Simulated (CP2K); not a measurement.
# Core excitations of pyrrole, part 2 of 2

Wanted: line positions and strengths at the N K edge of pyrrole.

CP2K 2026.2; core excitations of pyrrole by linear-response TDDFT with core-valence separation.

So far. Step 4 (GW2X correction, N K edge): Against PBEh(45%) in aug-cc-pVDZ, the leading line moves by +4.82 eV, to 403.06 eV. Step 5 (Another functional, N K edge): Against PBEh(45%) in aug-cc-pVDZ, the leading line moves by +2.31 eV, to 400.55 eV; the strength of N4's goes from 0.0347 to 0.0374. The next line of N4 over the strength cut lies 0.63 eV higher, against 0.75.

## Step 6: GW2X on another functional, N K edge

Level of this step: core excitations by linear-response TDDFT with core-valence separation, all-electron GAPW, BHandHLYP, GW2X correction of the core level (CP2K).

Changed: functional from PBEh(45%) to BHandHLYP and GW2X switched on. The orbitals of the earlier run with this functional and basis are copied in, so most of the SCF is skipped.

run.inp reads:

```
&GLOBAL
  PROJECT mol
  RUN_TYPE ENERGY
  PRINT_LEVEL LOW
  PREFERRED_DIAG_LIBRARY SCALAPACK
&END GLOBAL
&FORCE_EVAL
  &DFT
    BASIS_SET_FILE_NAME EMSL_BASIS_SETS
    POTENTIAL_FILE_NAME POTENTIAL
    AUTO_BASIS RI_XAS MEDIUM
    CHARGE 0
    &MGRID
      CUTOFF 300
      REL_CUTOFF 50
      NGRIDS 5
    &END MGRID
    &QS
      METHOD GAPW
    &END QS
    &POISSON
      PERIODIC NONE
      PSOLVER WAVELET
    &END POISSON
    &SCF
      SCF_GUESS RESTART
      EPS_SCF 1.0E-07
      MAX_SCF 60
    &END SCF
    &XC
      &XC_FUNCTIONAL
        &HYB_GGA_XC_BHANDHLYP
        &END HYB_GGA_XC_BHANDHLYP
      &END XC_FUNCTIONAL
      &HF
        FRACTION 0.5
        &MEMORY
          MAX_MEMORY 6000
        &END MEMORY
      &END HF
    &END XC
    &XAS_TDP
      &DONOR_STATES
        DEFINE_EXCITED BY_INDEX
        ATOM_LIST 4
        STATE_TYPES 1s
        N_SEARCH 5
        LOCALIZE
      &END DONOR_STATES
      TAMM_DANCOFF T
      N_EXCITED 30
      GRID N 150 200
      &KERNEL
        RI_REGION 3
        &XC_FUNCTIONAL
          &HYB_GGA_XC_BHANDHLYP
          &END HYB_GGA_XC_BHANDHLYP
        &END XC_FUNCTIONAL
        &EXACT_EXCHANGE
          FRACTION 0.5
        &END EXACT_EXCHANGE
      &END KERNEL
      &GW2X
      &END GW2X
    &END XAS_TDP
    &LOCALIZE
    &END LOCALIZE
  &END DFT
  &SUBSYS
    &CELL
      ABC 13 13 13
      PERIODIC NONE
    &END CELL
    &TOPOLOGY
      &CENTER_COORDINATES
      &END CENTER_COORDINATES
    &END TOPOLOGY
    &COORD
      C    -0.007275   -1.118229    0.435563
      C    -1.148886   -0.325527    0.118657
      C    -0.692377    0.893290   -0.353260
      N     0.684763    0.854342   -0.332190
      C     1.116965   -0.363419    0.147755
      H    -0.005592   -2.129200    0.828340
      H    -2.189299   -0.613909    0.221669
      H    -1.222894    1.773121   -0.697724
      H     1.291164    1.613992   -0.614391
      H     2.173430   -0.584459    0.245581
    &END COORD
    &KIND C
      BASIS_SET aug-cc-pVDZ
      POTENTIAL ALL
    &END KIND
    &KIND N
      BASIS_SET aug-cc-pVDZ
      POTENTIAL ALL
    &END KIND
    &KIND H
      BASIS_SET aug-cc-pVDZ
      POTENTIAL ALL
    &END KIND
  &END SUBSYS
&END FORCE_EVAL
```

Command:

```
$ OMP_NUM_THREADS=4 cp2k.psmp -i run.inp -o run.out
```

Numbers of over 12 decimals in the logs are rounded to 6 here.

Log:

```text
 [... SCF ...]
 Total energy:                                              -210.063591
 [...]
  # Start of calculations for donor state of type 1s for atom   4 of kind N
    The following localized MO(s) have been associated with the donor state(s)
    based on the overlap with the components of a minimal STO basis:
                                             Spin   MO index     overlap(sum)
                                                1          1          0.99276
[...]
4                        0.000032
      Final GW2X shift for this donor MO (eV):   1.932511
    Calculations done:
    First singlet XAS excitation energy (eV):                402.483155
    Ionization potentials for XPS (GW2X):                    406.268459
  !===========================================================================!
  !     End of TDDFPT driven X-rays absorption spectroscopy calculations      !
  !===========================================================================!
 ENERGY| Total FORCE_EVAL ( QS ) energy [hartree]           -208.826774
```

The job ended after 10 s (4 threads of Arm Neoverse V2, shared host; peak memory 1.8 GiB; 26 s of CPU time).

The closing ENERGY line (-208.827 Ha) differs from the SCF total energy (-210.064 Ha); it is printed after the GW2X step and isn't used here.

Against PBEh(45%) in aug-cc-pVDZ, the leading line moves by +4.24 eV, to 402.48 eV. The next line of N4 over the strength cut lies 0.63 eV higher, against 0.75.

```csv
atom,GW2X shift (eV),core ionisation energy (eV),leading line (eV),term value (eV)
N4,1.93,406.27,402.48,3.79
```

## Step 7: Another basis, N K edge

Changed: basis from aug-cc-pVDZ to aug-pc-1.

run.inp reads:

```
&GLOBAL
  PROJECT mol
  RUN_TYPE ENERGY
  PRINT_LEVEL LOW
  PREFERRED_DIAG_LIBRARY SCALAPACK
&END GLOBAL
&FORCE_EVAL
  &DFT
    BASIS_SET_FILE_NAME EMSL_BASIS_SETS
    POTENTIAL_FILE_NAME POTENTIAL
    AUTO_BASIS RI_XAS MEDIUM
    CHARGE 0
    &MGRID
      CUTOFF 300
      REL_CUTOFF 50
      NGRIDS 5
    &END MGRID
    &QS
      METHOD GAPW
    &END QS
    &POISSON
      PERIODIC NONE
      PSOLVER WAVELET
    &END POISSON
    &SCF
      SCF_GUESS ATOMIC
      EPS_SCF 1.0E-07
      MAX_SCF 60
    &END SCF
    &XC
      &XC_FUNCTIONAL
        &HYB_GGA_XC_PBEH
          _BETA 0.45
        &END HYB_GGA_XC_PBEH
      &END XC_FUNCTIONAL
      &HF
        FRACTION 0.45
        &MEMORY
          MAX_MEMORY 6000
        &END MEMORY
      &END HF
    &END XC
    &XAS_TDP
      &DONOR_STATES
        DEFINE_EXCITED BY_INDEX
        ATOM_LIST 4
        STATE_TYPES 1s
        N_SEARCH 5
        LOCALIZE
      &END DONOR_STATES
      TAMM_DANCOFF T
      N_EXCITED 30
      GRID N 150 200
      &KERNEL
        RI_REGION 3
        &XC_FUNCTIONAL
          &HYB_GGA_XC_PBEH
            _BETA 0.45
          &END HYB_GGA_XC_PBEH
        &END XC_FUNCTIONAL
        &EXACT_EXCHANGE
          FRACTION 0.45
        &END EXACT_EXCHANGE
      &END KERNEL
    &END XAS_TDP
    &LOCALIZE
    &END LOCALIZE
  &END DFT
  &SUBSYS
    &CELL
      ABC 13 13 13
      PERIODIC NONE
    &END CELL
    &TOPOLOGY
      &CENTER_COORDINATES
      &END CENTER_COORDINATES
    &END TOPOLOGY
    &COORD
      C    -0.007275   -1.118229    0.435563
      C    -1.148886   -0.325527    0.118657
      C    -0.692377    0.893290   -0.353260
      N     0.684763    0.854342   -0.332190
      C     1.116965   -0.363419    0.147755
      H    -0.005592   -2.129200    0.828340
      H    -2.189299   -0.613909    0.221669
      H    -1.222894    1.773121   -0.697724
      H     1.291164    1.613992   -0.614391
      H     2.173430   -0.584459    0.245581
    &END COORD
    &KIND C
      BASIS_SET aug-pc-1
      POTENTIAL ALL
    &END KIND
    &KIND N
      BASIS_SET aug-pc-1
      POTENTIAL ALL
    &END KIND
    &KIND H
      BASIS_SET aug-pc-1
      POTENTIAL ALL
    &END KIND
  &END SUBSYS
&END FORCE_EVAL
```

Log:

```text
 [... SCF ...]
 Total energy:                                              -209.907348
 [...]
  # Start of calculations for donor state of type 1s for atom   4 of kind N
    The following localized MO(s) have been associated with the donor state(s)
    based on the overlap with the components of a minimal STO basis:
                                             Spin   MO index     overlap(sum)
                                                1          1          0.99476
    The next best overlap for spin 1 is 0.00000 for MO with index    1
    Mulliken population analysis retricted to the associated MO(s) yields:
                                                  Spin  MO index     charge
                                                     1         1      0.995
    Calculations done:
    First singlet XAS excitation energy (eV):                397.832410
  !===========================================================================!
  !     End of TDDFPT driven X-rays absorption spectroscopy calculations      !
  !===========================================================================!
 ENERGY| Total FORCE_EVAL ( QS ) energy [hartree]           -209.907348
```

It took 32 s on 4 threads; peak memory 1.8 GiB; 85 s of CPU time.

Against PBEh(45%) in aug-cc-pVDZ, the leading line moves by -0.41 eV, to 397.83 eV; the strength of N4's goes from 0.0347 to 0.0362.

```csv
atom,energy (eV),states,"strength, one atom"
N4 (bonded to 2 C and H),397.83,1,0.0362
,398.57,1,0.0149
,401.13,1,0.0037
,401.68,1,0.0021
```

## Step 8: Scalar relativity, N K edge

Changed: relativity from none to ZORA.

run.inp reads:

```
&GLOBAL
  PROJECT mol
  RUN_TYPE ENERGY
  PRINT_LEVEL LOW
  PREFERRED_DIAG_LIBRARY SCALAPACK
&END GLOBAL
&FORCE_EVAL
  &DFT
    BASIS_SET_FILE_NAME EMSL_BASIS_SETS
    POTENTIAL_FILE_NAME POTENTIAL
    AUTO_BASIS RI_XAS MEDIUM
    CHARGE 0
    &MGRID
      CUTOFF 300
      REL_CUTOFF 50
      NGRIDS 5
    &END MGRID
    &QS
      METHOD GAPW
    &END QS
    &POISSON
      PERIODIC NONE
      PSOLVER WAVELET
    &END POISSON
    &SCF
      SCF_GUESS ATOMIC
      EPS_SCF 1.0E-07
      MAX_SCF 60
    &END SCF
    &RELATIVISTIC
      METHOD ZORA
      ZORA_TYPE MP
      TRANSFORMATION ATOM
    &END RELATIVISTIC
    &XC
      &XC_FUNCTIONAL
        &HYB_GGA_XC_PBEH
          _BETA 0.45
        &END HYB_GGA_XC_PBEH
      &END XC_FUNCTIONAL
      &HF
        FRACTION 0.45
        &MEMORY
          MAX_MEMORY 6000
        &END MEMORY
      &END HF
    &END XC
    &XAS_TDP
      &DONOR_STATES
        DEFINE_EXCITED BY_INDEX
        ATOM_LIST 4
        STATE_TYPES 1s
        N_SEARCH 5
        LOCALIZE
      &END DONOR_STATES
      TAMM_DANCOFF T
      N_EXCITED 30
      GRID N 150 200
      &KERNEL
        RI_REGION 3
        &XC_FUNCTIONAL
          &HYB_GGA_XC_PBEH
            _BETA 0.45
          &END HYB_GGA_XC_PBEH
        &END XC_FUNCTIONAL
        &EXACT_EXCHANGE
          FRACTION 0.45
        &END EXACT_EXCHANGE
      &END KERNEL
    &END XAS_TDP
    &LOCALIZE
    &END LOCALIZE
  &END DFT
  &SUBSYS
    &CELL
      ABC 13 13 13
      PERIODIC NONE
    &END CELL
    &TOPOLOGY
      &CENTER_COORDINATES
      &END CENTER_COORDINATES
    &END TOPOLOGY
    &COORD
      C    -0.007275   -1.118229    0.435563
      C    -1.148886   -0.325527    0.118657
      C    -0.692377    0.893290   -0.353260
      N     0.684763    0.854342   -0.332190
      C     1.116965   -0.363419    0.147755
      H    -0.005592   -2.129200    0.828340
      H    -2.189299   -0.613909    0.221669
      H    -1.222894    1.773121   -0.697724
      H     1.291164    1.613992   -0.614391
      H     2.173430   -0.584459    0.245581
    &END COORD
    &KIND C
      BASIS_SET aug-cc-pVDZ
      POTENTIAL ALL
    &END KIND
    &KIND N
      BASIS_SET aug-cc-pVDZ
      POTENTIAL ALL
    &END KIND
    &KIND H
      BASIS_SET aug-cc-pVDZ
      POTENTIAL ALL
    &END KIND
  &END SUBSYS
&END FORCE_EVAL
```

Log:

```text
 [... SCF ...]
 Total energy:                                              -210.092957
 [...]
  # Start of calculations for donor state of type 1s for atom   4 of kind N
    The following localized MO(s) have been associated with the donor state(s)
    based on the overlap with the components of a minimal STO basis:
                                             Spin   MO index     overlap(sum)
                                                1          1          0.98821
    The next best overlap for spin 1 is 0.00000 for MO with index    1
    Mulliken population analysis retricted to the associated MO(s) yields:
                                                  Spin  MO index     charge
                                                     1         1      0.988
    Calculations done:
    First singlet XAS excitation energy (eV):                398.790839
  !===========================================================================!
  !     End of TDDFPT driven X-rays absorption spectroscopy calculations      !
  !===========================================================================!
 ENERGY| Total FORCE_EVAL ( QS ) energy [hartree]           -210.092957
```

Wall time 34 s (4 threads); peak memory 1.8 GiB; 91 s of CPU time.

Against PBEh(45%) in aug-cc-pVDZ, the leading line moves by +0.55 eV, to 398.79 eV.

## Step 9: A changed run, N K edge

In this try the input is made faulty on purpose, to show what that does.

run.inp reads:

```
&GLOBAL
  PROJECT mol
  RUN_TYPE ENERGY
  PRINT_LEVEL LOW
  PREFERRED_DIAG_LIBRARY SCALAPACK
&END GLOBAL
&FORCE_EVAL
  &DFT
    BASIS_SET_FILE_NAME EMSL_BASIS_SETS
    POTENTIAL_FILE_NAME POTENTIAL
    AUTO_BASIS RI_XAS MEDIUM
    CHARGE 0
    &MGRID
      CUTOFF 300
      REL_CUTOFF 50
      NGRIDS 5
    &END MGRID
    &QS
      METHOD GAPW
    &END QS
    &POISSON
      PERIODIC NONE
      PSOLVER WAVELET
    &END POISSON
    &SCF
      SCF_GUESS ATOMIC
      EPS_SCF 1.0E-07
      MAX_SCF 60
    &END SCF
    &XC
      &XC_FUNCTIONAL
        &HYB_GGA_XC_PBEH
          _BETA 0.45
        &END HYB_GGA_XC_PBEH
      &END XC_FUNCTIONAL
      &HF
        FRACTION 0.45
        &MEMORY
          MAX_MEMORY 6000
        &END MEMORY
      &END HF
    &END XC
    &XAS_TDP
      &DONOR_STATES
        DEFINE_EXCITED BY_INDEX
        ATOM_LIST 4
        STATE_TYPES 1s
        N_SEARCH 5
        LOCALIZE
      &END DONOR_STATES
      TAMM_DANCOFF T
      N_EXCITED 30
      GRID N 150 200
      &KERNEL
        RI_REGION 3
        &XC_FUNCTIONAL
          &HYB_GGA_XC_PBEH
            _BETA 0.45
          &END HYB_GGA_XC_PBEH
        &END XC_FUNCTIONAL
        &EXACT_EXCHANGE
          FRACTION 0.45
        &END EXACT_EXCHANGE
      &END KERNEL
    &END XAS_TDP
    &LOCALIZE
    &END LOCALIZE
  &END DFT
  &SUBSYS
    &CELL
      ABC 13 13 13
      PERIODIC NONE
    &END CELL
    &TOPOLOGY
      &CENTER_COORDINATES
      &END CENTER_COORDINATES
    &END TOPOLOGY
    &COORD
      C    -0.007275   -1.118229    0.435563
      C    -1.148886   -0.325527    0.118657
      C    -0.692377    0.893290   -0.353260
      N     0.684763    0.854342   -0.332190
      C     1.116965   -0.363419    0.147755
      H    -0.005592   -2.129200    0.828340
      H    -2.189299   -0.613909    0.221669
      H    -1.222894    1.773121   -0.697724
      H     1.291164    1.613992   -0.614391
      H     2.173430   -0.584459    0.245581
    &END COORD
    &KIND C
      BASIS_SET 3-21G*
      POTENTIAL ALL
    &END KIND
    &KIND N
      BASIS_SET 3-21G*
      POTENTIAL ALL
    &END KIND
    &KIND H
      BASIS_SET 3-21G*
      POTENTIAL ALL
    &END KIND
  &END SUBSYS
&END FORCE_EVAL
```

Log:

```text
 [... SCF ...]
 Total energy:                                              -208.785557
 [...]
  # Start of calculations for donor state of type 1s for atom   4 of kind N
    The following localized MO(s) have been associated with the donor state(s)
    based on the overlap with the components of a minimal STO basis:
                                             Spin   MO index     overlap(sum)
                                                1          1          0.99313
    The next best overlap for spin 1 is 0.00000 for MO with index    1
    Mulliken population analysis retricted to the associated MO(s) yields:
                                                  Spin  MO index     charge
                                                     1         1      0.994
    Calculations done:
    First singlet XAS excitation energy (eV):                396.580100
  !===========================================================================!
  !     End of TDDFPT driven X-rays absorption spectroscopy calculations      !
  !===========================================================================!
 ENERGY| Total FORCE_EVAL ( QS ) energy [hartree]           -208.785557
```

Run time: 19 s. Hardware: 4 threads; peak memory 1.4 GiB; 36 s of CPU time.

The input has a fault: the basis is far too small. Against PBEh(45%) in aug-cc-pVDZ, the leading line moves by -1.66 eV, to 396.58 eV; the strength of N4's goes from 0.0347 to 0.0330. The next line of N4 over the strength cut lies 1.86 eV higher, against 0.75.

```
                    atom  energy (eV)  states  strength, one atom
N4 (bonded to 2 C and H)       396.58       1              0.0330
                               398.44       1              0.0255
                               401.61       1              0.0050
                               401.96       1              0.0505
```

## Step 10: The N K edge level by level

```csv
level,exact exchange (%),N4 (eV)
PBEh(45%),45,398.24
BHandHLYP,50,400.55
PBEh(45%) + GW2X,45,403.06
BHandHLYP + GW2X,50,402.48
```

Leading lines.

## Step 11: Outcome

| Quantity | Value |
| --- | --- |
| N 1s ionisation energy, PBEh(45%) + GW2X | N4 406.55 eV |
| N K edge, leading lines, PBEh(45%) + GW2X | N4 403.06 eV |

In words: ZORA raises the N K line by 0.55 eV in this basis. With GW2X the ionisation energy of N4 follows the functional less (406.55 and 406.27 eV) than the term value does (3.49 and 3.79 eV). At the N K edge the leading line of N4 moves from 398.2 eV (PBEh(45%)) to 400.6 eV (BHandHLYP); with GW2X it lies at 403.1 eV (PBEh(45%)) and 402.5 eV (BHandHLYP). Lines are vertical, at one geometry, with no vibrational structure. GW2X ionisation energies and lines can be off by 1 to 2 eV either way, and a good line position may hide errors that cancel. These values hold no scalar relativity, about 0.2 eV for N 1s. Rydberg lines, and the discretised continuum above threshold, depend on the basis and the box.

[Banner, clock and machine lines of the logs are left out without a mark of their own.]

[Logs are printed without paths, hosts, clocks, repeated set-up lines and the standing remarks that a program may print on its own settings, such as how far it seeks lower states.]

[Hosts, paths, dates, database ids (printed as entryN), source tags and the programs' standing remarks are cut or masked in the printed files.]
